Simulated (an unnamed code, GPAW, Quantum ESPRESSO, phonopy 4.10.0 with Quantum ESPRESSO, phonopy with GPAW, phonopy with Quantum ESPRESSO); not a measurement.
# LiNb (Pm-3m): zone-centre modes from displaced atoms

Wanted: relaxed cell and Γ modes of LiNb (Pm-3m), from more than one program.

Main program and level: Quantum ESPRESSO 7.5; DFT LDA, scalar-relativistic, plane waves, JTH PAW pseudopotentials (first level).

The structure was built from a prototype and need not be the compound's stable phase.

### 1. The starting structure

The structure is cubic, space group Pm-3m (No. 221). The conventional cell has a = 3.334 Å, b = 3.334 Å, c = 3.334 Å, α = 90.00°, β = 90.00°, γ = 90.00°. Nearest to Li lie 8 Nb at 2.89 Å. Nearest to Nb lie 8 Li at 2.89 Å. Farther neighbours are not listed.

### 2. A probe with smearing

A cheap run with smearing and empty bands tells whether the crystal has a gap, which sets the smearing width and the k meshes later on.

This step: DFT PBEsol, scalar-relativistic, plane waves, PAW; PAW set soft_1 (unnamed code).

The input, input.yaml:

```yaml
crystal:
  lattice:
    - [3.33372218, 0.0, 0.0]
    - [0.0, 3.33372218, 0.0]
    - [0.0, 0.0, 3.33372218]
  atoms:
    - { symbol: Li, position: [0.0, 0.0, 0.0] }
    - { symbol: Nb, position: [0.5, 0.5, 0.5] }
kpoints:
  mp_grid: { grid: [6, 6, 6] }
hamiltonian:
  xc: pbesol
  pseudopotentials: { kind: paw, paw: { folder: soft_1 }, xc_functional: pbe }
scf:
  occupations: { method: gaussian, width: 0.1 }
output:
  forces: true
  stress: true
  eigenvalues: true
```

Started as:

```
$ dft run input.yaml --threads 2 --pin off --max-ram 5120MiB --backend cpu --events-out ev --progress --plain --runs-dir out
```

Numbers of over 12 decimals in the logs are rounded to 6 here.

What it wrote:

```text
Engine: dft, aarch64-unknown-linux-gnu
Pseudopotentials: kind: paw
Pseudopotential: Li, paw, valence charge 3, recommended cutoff 420 eV (normal), soft_1/Li.paw
Pseudopotential: Nb, paw, valence charge 13, recommended cutoff 420 eV (normal), soft_1/Nb.paw
Functional definition: PBEsol
  exchange = pbesol_x
  correlation = pbesol_c
Crystal: 2 atoms, lattice volume = 37.050 Å³
Basis set: ecut = 420 eV, 739 PW (Γ), exchange–correlation on 48×48×48 points (8 copies of the dense FFT grid, shifted against one another)
Bands: 12, of which v1, the nominal top of the filled ones, is band 8 counted from 1 (7 counted from 0)
Symmetry: 48 space group operations
Space group: Pm-3m (ITA 221), of the structure as read, at distance tolerance 3.3e-5 Å
k-points: 20 of 216
Non-local potential: Li, projectors of the file, l = 0: 3, l = 1: 2, l = 2: 1
Non-local potential: Nb, projectors of the file, l = 0: 3, l = 1: 2, l = 2: 2, l = 3: 1
[...]
E_ewald      = -1225.821127
  E_core_change = 0.188710  (= ΣΔE_core)
  E_smearing   = -0.007323  (= −TS)
  E_closure    = -0.000000  (closes the sum)
  Σ components = -4696.751354   (vs F -4696.751354, Δ=0.00e0)
--- Forces (eV/Å), atoms counted from 1 ---
  atom   1  Li    -0.00000000     0.00000000     0.00000000
  atom   2  Nb     0.00000000    -0.00000000     0.00000000
  max |Σ_I F_I| component: 2.38e-29 eV/Å
--- Stress (GPa, compression-positive) ---
      -14.078258       0.000000       0.000000
        0.000000     -14.078258       0.000000
       -0.000000       0.000000     -14.078258
  P = ⅓ Tr σ = -14.0783 GPa (-140.783 kbar)
--- Band table (eV; the first three rows and the last of 20) ---
  k-point 0: bands = [... 4 lower, -22.0679, 4.1426, 7.5073, 7.5073, 11.0974, 11.0974, 11.0974, 15.7943]
  k-point 1: bands = [... 4 lower, -22.0633, 4.5141, 7.6241, 7.7333, 10.5666, 10.5666, 11.1360, 14.7695]
  k-point 2: bands = [... 4 lower, -22.0540, 5.3247, 7.8764, 8.2294, 9.7836, 9.7836, 11.2148, 13.3386]
  k-point 19: bands = [... 4 lower, -22.2331, 7.0369, 7.0369, 7.0369, 12.2723, 12.2723, 14.3717, 14.3717]
[key lines of the parts left out:]
SCF converged after 8 iterations
Free energy (F): -4696.751354 eV
Fermi energy:    8.998963 eV
```

Elapsed: 0.72 s, on 2 threads of Arm Neoverse V1, shared host; peak memory 0.26 GiB.

Worked out from the results:

* pressure: -14.08 GPa
* volume per atom: 18.53 Å³
* gap on the k-mesh: 0 eV

No gap opens on this mesh, so smearing is kept; the start stands at -14 GPa.

### 3. The level's own cell, Quantum ESPRESSO LDA

A level has its own equilibrium cell, which is sought here; levels that aren't relaxed below take the first one's cell. Plane waves with JTH PAW potentials: the basis doesn't move with the atoms and converges with the cutoff.

This step: DFT LDA, scalar-relativistic, plane waves, JTH PAW pseudopotentials (Quantum ESPRESSO 7.5).

The input, relax.py:

```python
import os
import numpy as np
from ase.io import read, write
from ase.calculators.espresso import Espresso, EspressoProfile
from ase.constraints import FixSymmetry
from ase.optimize import BFGS
from ase.filters import FrechetCellFilter

def calculator(label):
    return Espresso(profile=EspressoProfile(command='mpirun -n 2 pw.x -nk 2', pseudo_dir=os.path.abspath('pseudo')), directory=label,
                    pseudopotentials={'Li': 'Li.upf', 'Nb': 'Nb.upf'}, kpts=(12, 12, 12),
                    input_data=dict(ecutwfc=68.0, ecutrho=340.0, occupations='smearing', smearing='fd', degauss=0.00735, conv_thr=1e-10,
                                    mixing_beta=0.7, electron_maxstep=200, tprnfor=True, tstress=True))

atoms = read('POSCAR')
atoms.set_constraint(FixSymmetry(atoms, symprec=1e-3))
atoms.calc = calculator('relax')
opt = BFGS(FrechetCellFilter(atoms), trajectory='relax.traj')
if not opt.run(fmax=0.002, steps=80):
    raise RuntimeError('relaxation not converged')
print('cell', atoms.cell.cellpar().round(4), 'volume per atom', round(atoms.get_volume() / len(atoms), 4))
```

The input, POSCAR:

```
Li Nb
 1.0000000000000000
     3.3337221800000001    0.0000000000000000    0.0000000000000000
     0.0000000000000000    3.3337221800000001    0.0000000000000000
     0.0000000000000000    0.0000000000000000    3.3337221800000001
 Li  Nb 
   1   1
Direct
  0.0000000000000000  0.0000000000000000  0.0000000000000000
  0.4999999999999999  0.4999999999999999  0.4999999999999999
```

Started as:

```
$ python relax.py
```

What it wrote:

```text
[clock times left out]
Step          Energy          fmax
BFGS:    0    -4636.574682        1.830580
BFGS:    1    -4636.709590        1.614557
BFGS:    2    -4637.027527        0.748498
BFGS:    3    -4637.081898        0.149345
BFGS:    4    -4637.084207        0.009780
BFGS:    5    -4637.084208        0.000474
cell [ 3.061  3.061  3.061 90.    90.    90.   ] volume per atom 14.3399
```

Relaxation path:

```tsv
step	energy less that of the first step (eV)	volume (Å³)
1	0.0000	37.05
2	-0.1349	35.62
3	-0.4528	26.57
4	-0.5072	29.16
5	-0.5095	28.71
6	-0.5095	28.68
```

```tsv
conventional cell, symmetrised	before	after	change
a (Å)	3.334	3.061	-8.2 %
b (Å)	3.334	3.061	-8.2 %
c (Å)	3.334	3.061	-8.2 %
volume (Å³/atom)	18.53	14.34	-22.6 %
```

The relaxed structure:

```cif
data_structure
_symmetry_space_group_name_H-M 'P 1'
_symmetry_Int_Tables_number 1
_cell_length_a 3.0610
_cell_length_b 3.0610
_cell_length_c 3.0610
_cell_angle_alpha 90.000
_cell_angle_beta 90.000
_cell_angle_gamma 90.000
_cell_volume 28.68
loop_
_atom_site_label
_atom_site_type_symbol
_atom_site_fract_x
_atom_site_fract_y
_atom_site_fract_z
_atom_site_occupancy
Li1 Li 0.00000 0.00000 0.00000 1
Nb2 Nb 0.50000 0.50000 0.50000 1
```

Worked out from the results:

```yaml
volume_per_atom: 14.34 Å³
```

The cutoff is raised for this step, since the stress converges more slowly than the forces and a low one would shrink the cell.

### 4. Displaced cells, Quantum ESPRESSO LDA (own cell)

At the zone centre all cells move alike, so single atoms of the unit cell are moved, by 0.01 Å along the few directions that symmetry leaves unlike.

The input, forces.py:

```python
import os
import numpy as np
from ase.io import read, write
from ase.calculators.espresso import Espresso, EspressoProfile
from glob import glob

def calculator(label):
    return Espresso(profile=EspressoProfile(command='mpirun -n 2 pw.x -nk 2', pseudo_dir=os.path.abspath('pseudo')), directory=label,
                    pseudopotentials={'Li': 'Li.upf', 'Nb': 'Nb.upf'}, kpts=(12, 12, 12),
                    input_data=dict(ecutwfc=50.0, ecutrho=250.0, occupations='smearing', smearing='fd', degauss=0.00735, conv_thr=1e-10,
                                    mixing_beta=0.7, electron_maxstep=200, tprnfor=True, tstress=False))

forces = []
for name in sorted(glob('POSCAR-*')):
    atoms = read(name, format='vasp')
    atoms.calc = calculator(name.replace('POSCAR', 'disp'))
    forces.append(atoms.get_forces())
    print(name, 'energy', round(atoms.get_potential_energy(), 6), 'eV  largest force', round(float(abs(forces[-1]).max()), 5), 'eV/A', flush=True)
np.save('forces.npy', np.array(forces))
```

The input, POSCAR:

```
Li Nb
 1.0000000000000000
     3.0609703999999991    0.0000000000000000    0.0000000000000000
     0.0000000000000000    3.0609703999999991    0.0000000000000000
     0.0000000000000000    0.0000000000000000    3.0609703999999991
 Li  Nb 
   1   1
Direct
  0.0000000000000000  0.0000000000000000  0.0000000000000000
  0.5000000000000000  0.5000000000000000  0.5000000000000000
```

The input, displace.py:

```python
import phonopy
from phonopy.interface.calculator import read_crystal_structure, write_supercells_with_displacements

cell, info = read_crystal_structure('POSCAR', interface_mode='vasp')
ph = phonopy.Phonopy(cell, supercell_matrix=[1, 1, 1], primitive_matrix='P')
ph.generate_displacements(distance=0.01)
write_supercells_with_displacements('vasp', ph.supercell, ph.supercells_with_displacements)
ph.save('phonopy_disp.yaml')
print(len(ph.supercells_with_displacements), 'displaced supercells of', len(ph.supercell), 'atoms')
```

Started as:

```
$ python displace.py
$ python forces.py
```

What it wrote:

```text
POSCAR-001 energy -4637.076071 eV  largest force 0.05547 eV/A
POSCAR-002 energy -4637.076071 eV  largest force 0.05547 eV/A
```

The largest force component is 0.055 eV/Å. The forces are taken at 50 Ry, well under the cutoff of the relaxation, so they carry a larger basis error.

### 5. From forces to phonons, Quantum ESPRESSO LDA (own cell)

Forces over shifts give the constants, symmetry fills in the rest, and the drift of the forces is removed so that the acoustic modes vanish at Γ.

The input, phonons.py:

```python
import numpy as np
import phonopy

ph = phonopy.load('phonopy_disp.yaml', produce_fc=False, is_nac=False)
f = np.load('forces.npy')
ph.forces = f - f.mean(axis=1, keepdims=True)
ph.produce_force_constants()
ph.symmetrize_force_constants()
ph.run_qpoints([[0, 0, 0]])
print('THz', np.round(ph.qpoints.frequencies[0], 3))
ph.set_irreps([0, 0, 0], degeneracy_tolerance=0.05)
ph.show_irreps()
```

Started as:

```
$ python phonons.py
```

What it wrote:

```text
THz [-0.    -0.     0.    14.488 14.488 14.488]

-------------------------------
  Irreducible representations
-------------------------------
q-point: [0. 0. 0.]
Point group: m-3m
Point group at q-point: m-3m

Original rotation matrices:

     1         2         3         4         5         6
 --------  --------  --------  --------  --------  --------
  1  0  0  -1  0  0   0 -1  0   0  1  0  -1  0  0   1  0  0
  0  1  0   0 -1  0   1  0  0  -1  0  0   0 -1  0   0  1  0
  0  0  1   0  0 -1   0  0  1   0  0 -1   0  0  1   0  0 -1

     7         8         9        10        11        12
 --------  --------  --------  --------  --------  --------
  0  1  0   0 -1  0   1  0  0  -1  0  0   0 -1  0   0  1  0
 -1  0  0   1  0  0   0 -1  0   0  1  0  -1  0  0   1  0  0
  0  0  1   0  0 -1   0  0 -1   0  0  1   0  0 -1   0  0  1

    13        14        15        16        17        18
 --------  --------  --------  --------  --------  --------
 -1  0  0   1  0  0   0  1  0   0 -1  0   0  0  1   0  0 -1
  0  1  0   0 -1  0   1  0  0  -1  0  0   1  0  0  -1  0  0
  0  0 -1   0  0  1   0  0 -1   0  0  1   0  1  0   0 -1  0

    19        20        21        22        23        24
 --------  --------  --------  --------  --------  --------
  0  0  1   0  0 -1   0  0  1   0  0 -1   0  0  1   0  0 -1
  0 -1  0   0  1  0  -1  0  0   1  0  0   0  1  0   0 -1  0
  1  0  0  -1  0  0   0 -1  0   0  1  0  -1  0  0   1  0  0

    25        26        27        28        29        30
 --------  --------  --------  --------  --------  --------
  0  0 -1   0  0  1   0  0 -1   0  0  1   0  0 -1   0  0  1
  1  0  0  -1  0  0   0 -1  0   0  1  0  -1  0  0   1  0  0
  0 -1  0   0  1  0  -1  0  0   1  0  0   0  1  0   0 -1  0

    31        32        33        34        35        36
 --------  --------  --------  --------  --------  --------
  0  0 -1   0  0  1   0  1  0   0 -1  0   1  0  0  -1  0  0
[...]
37        38        39        40        41        42
 --------  --------  --------  --------  --------  --------
[...]
43        44        45        46        47        48
 --------  --------  --------  --------  --------  --------
[...]
Transformation matrix:

 1.000  0.000  0.000
 0.000  1.000  0.000
 0.000  0.000  1.000

Rotation matrices after transformation matrix:

     E         i        C4        S4       C4^2       sgh
 --------  --------  --------  --------  --------  --------
[...]
C4        S4       C4^2       sgh       C2        sgd
 --------  --------  --------  --------  --------  --------
[...]
C4^2       sgh       C2        sgd       C3        S6
 --------  --------  --------  --------  --------  --------
[...]
C2        sgd       C3        S6        C4        S4
 --------  --------  --------  --------  --------  --------
[...]
C3        S6        C2        sgd       C3        S6
 --------  --------  --------  --------  --------  --------
[...]
C4        S4        C3        S6        C4        S4
 --------  --------  --------  --------  --------  --------
[...]
0  1  0   0 -1  0   0  0  1   0  0 -1   0  0  1   0  0 -1
  1  0  0  -1  0  0   1  0  0  -1  0  0   0 -1  0   0  1  0

    C3        S6        C2        sgd       C3        S6
 --------  --------  --------  --------  --------  --------
  0 -1  0   0  1  0  -1  0  0   1  0  0   0 -1  0   0  1  0
  0  0  1   0  0 -1   0  0  1   0  0 -1   0  0 -1   0  0  1
 -1  0  0   1  0  0   0  1  0   0 -1  0   1  0  0  -1  0  0

    C2        sgd       C3        S6        C4        S4
 --------  --------  --------  --------  --------  --------
 -1  0  0   1  0  0   0  1  0   0 -1  0   1  0  0  -1  0  0
  0  0 -1   0  0  1   0  0 -1   0  0  1   0  0 -1   0  0  1
  0 -1  0   0  1  0  -1  0  0   1  0  0   0  1  0   0 -1  0

Character table:

  1 (  -0.000): T1u
    ( 3,   0.0) ( 3, 180.0) ( 1,   0.0) ( 1, 180.0) ( 1, 180.0) ( 1,   0.0)
    ( 1,   0.0) ( 1, 180.0) ( 1, 180.0) ( 1,   0.0) ( 1, 180.0) ( 1,   0.0)
    ( 1, 180.0) ( 1,   0.0) ( 1, 180.0) ( 1,   0.0) ( 0,   0.0) ( 0,   0.0)
    ( 1, 180.0) ( 1,   0.0) ( 0,   0.0) ( 0,   0.0) ( 1,   0.0) ( 1, 180.0)
    ( 0,   0.0) ( 0,   0.0) ( 1, 180.0) ( 1,   0.0) ( 0,   0.0) ( 0,   0.0)
    ( 1,   0.0) ( 1, 180.0) ( 0,   0.0) ( 0,   0.0) ( 1,   0.0) ( 1, 180.0)
    ( 0,   0.0) ( 0,   0.0) ( 1, 180.0) ( 1,   0.0) ( 0,   0.0) ( 0,   0.0)
    ( 1, 180.0) ( 1,   0.0) ( 0,   0.0) ( 0,   0.0) ( 1,   0.0) ( 1, 180.0)

  4 (  14.488): T1u
    ( 3,   0.0) ( 3, 180.0) ( 1,   0.0) ( 1, 180.0) ( 1, 180.0) ( 1,   0.0)
    ( 1,   0.0) ( 1, 180.0) ( 1, 180.0) ( 1,   0.0) ( 1, 180.0) ( 1,   0.0)
    ( 1, 180.0) ( 1,   0.0) ( 1, 180.0) ( 1,   0.0) ( 0,   0.0) ( 0,   0.0)
    ( 1, 180.0) ( 1,   0.0) ( 0,   0.0) ( 0,   0.0) ( 1,   0.0) ( 1, 180.0)
    ( 0,   0.0) ( 0,   0.0) ( 1, 180.0) ( 1,   0.0) ( 0,   0.0) ( 0,   0.0)
    ( 1,   0.0) ( 1, 180.0) ( 0,   0.0) ( 0,   0.0) ( 1,   0.0) ( 1, 180.0)
    ( 0,   0.0) ( 0,   0.0) ( 1, 180.0) ( 1,   0.0) ( 0,   0.0) ( 0,   0.0)
    ( 1, 180.0) ( 1,   0.0) ( 0,   0.0) ( 0,   0.0) ( 1,   0.0) ( 1, 180.0)
```

Worked out from the results:

```yaml
highest_optical_zone_centre_mode_no_lo_to_term: 483.3 cm⁻¹
lowest_optical_zone_centre_mode: 483.3 cm⁻¹
```

No LO-TO term; unit eigenvectors of the mass-weighted matrix. Modes at Γ, with each element's share of the kinetic energy:

```tsv
mode	frequency (cm⁻¹)	symmetry	Li %	Nb %
1	0.0	T1u	7	93
2	0.0	T1u	7	93
3	0.0	T1u	7	93
4	483.3	T1u	93	7
5	483.3	T1u	93	7
6	483.3	T1u	93	7
```

Displacements in mode 6 (483.3 cm⁻¹), the largest set to 1:
```
Li1  0.00  0.00  1.00
Nb2  0.00  0.00 -0.07
```

The lowest optical mode at Γ lies at 483 cm⁻¹.

### 6. The level's own cell, GPAW LDA

A level has its own equilibrium cell, which is sought here; levels that aren't relaxed below take the first one's cell. Plane waves don't move with the atoms and converge with the cutoff; the PAW setups add fixed atomic parts.

This step: DFT LDA, scalar-relativistic, plane waves, GPAW PAW setups (GPAW 26.7.0).

The input, relax.py:

```python
import os
import numpy as np
from ase.io import read, write
from gpaw import GPAW, PW, FermiDirac
from ase.constraints import FixSymmetry
from ase.optimize import BFGS
from ase.filters import FrechetCellFilter

def calculator(label):
    return GPAW(mode=PW(850), xc='LDA', kpts={'size': (14, 14, 14), 'gamma': True}, occupations=FermiDirac(0.1),
                convergence={'forces': 1e-4, 'density': 1e-7}, maxiter=200, txt=label + '.txt')

atoms = read('POSCAR')
atoms.set_constraint(FixSymmetry(atoms, symprec=1e-3))
atoms.calc = calculator('relax')
opt = BFGS(FrechetCellFilter(atoms), trajectory='relax.traj')
if not opt.run(fmax=0.002, steps=80):
    raise RuntimeError('relaxation not converged')
print('cell', atoms.cell.cellpar().round(4), 'volume per atom', round(atoms.get_volume() / len(atoms), 4))
```

POSCAR is that of step 4.

Started as:

```
$ mpirun -n 2 gpaw python relax.py
```

What it wrote:

```text
[clock times left out]
Step          Energy          fmax
BFGS:    0      -12.139323        0.041627
BFGS:    1      -12.139391        0.033383
BFGS:    2      -12.139513        0.000134
cell [ 3.0656  3.0656  3.0656 90.     90.     90.    ] volume per atom 14.4047
cell [ 3.0656  3.0656  3.0656 90.     90.     90.    ] volume per atom 14.4047
```

Relaxation path:

```tsv
step	energy less that of the first step (eV)	volume (Å³)
1	0.0000	28.68
2	-0.0001	28.71
3	-0.0002	28.81
```

```tsv
conventional cell, symmetrised	before	after	change
a (Å)	3.061	3.066	+0.2 %
b (Å)	3.061	3.066	+0.2 %
c (Å)	3.061	3.066	+0.2 %
volume (Å³/atom)	14.34	14.40	+0.5 %
```

Final coordinates:

```
CELL_PARAMETERS angstrom
3.06557 0.00000 0.00000
0.00000 3.06557 0.00000
0.00000 0.00000 3.06557
ATOMIC_POSITIONS crystal
Li 0.00000 0.00000 0.00000
Nb 0.50000 0.50000 0.50000
```

Numbers from this step:

```yaml
volume_per_atom: 14.40 Å³
```

Its volume is 0.5 % above that of the first level. The cutoff is raised for this step, since the stress converges more slowly than the forces and a low one would shrink the cell.

### 7. Forces on displaced atoms, GPAW LDA (own cell)

The input, forces.py:

```python
import os
import numpy as np
from ase.io import read, write
from gpaw import GPAW, PW, FermiDirac
from glob import glob
from ase.parallel import parprint, world

def calculator(label):
    return GPAW(mode=PW(650), xc='LDA', kpts={'size': (14, 14, 14), 'gamma': True}, occupations=FermiDirac(0.1),
                convergence={'forces': 1e-4, 'density': 1e-7}, maxiter=200, txt=label + '.txt')

forces = []
for name in sorted(glob('POSCAR-*')):
    atoms = read(name, format='vasp')
    atoms.calc = calculator(name.replace('POSCAR', 'disp'))
    forces.append(atoms.get_forces())
    parprint(name, 'energy', round(atoms.get_potential_energy(), 6), 'eV  largest force', round(float(abs(forces[-1]).max()), 5), 'eV/A', flush=True)
if world.rank == 0:
    np.save('forces.npy', np.array(forces))
```

The input, POSCAR:

```
Li Nb
 1.0000000000000000
     3.0655692000000014    0.0000000000000000    0.0000000000000000
     0.0000000000000000    3.0655692000000014    0.0000000000000000
     0.0000000000000000    0.0000000000000000    3.0655692000000014
 Li  Nb 
   1   1
Direct
  0.0000000000000000  0.0000000000000000  0.0000000000000000
  0.4999999999999999  0.4999999999999999  0.4999999999999999
```

displace.py is that of step 4.

Started as:

```
$ python displace.py
$ mpirun -n 2 gpaw python forces.py
```

What it wrote:

```text
POSCAR-001 energy -12.118829 eV  largest force 0.05639 eV/A
POSCAR-002 energy -12.118829 eV  largest force 0.05639 eV/A
```

Worked out from the results:

```
net force left over, by displaced cell : 0, 0 eV/Å
```

The largest force component is 0.056 eV/Å. The forces are taken at 650 eV, well under the cutoff of the relaxation, so they carry a larger basis error.

(Continued in part 2 of 2.)

[Host names and launcher messages were left out of these logs when they were recorded.]

[Logs are printed without paths, hosts, clocks, repeated set-up lines and the standing remarks that a program may print on its own settings, such as how far it seeks lower states.]

[Hosts, paths, dates, database ids (printed as entryN), source tags and the programs' standing remarks are cut or masked in the printed files.]
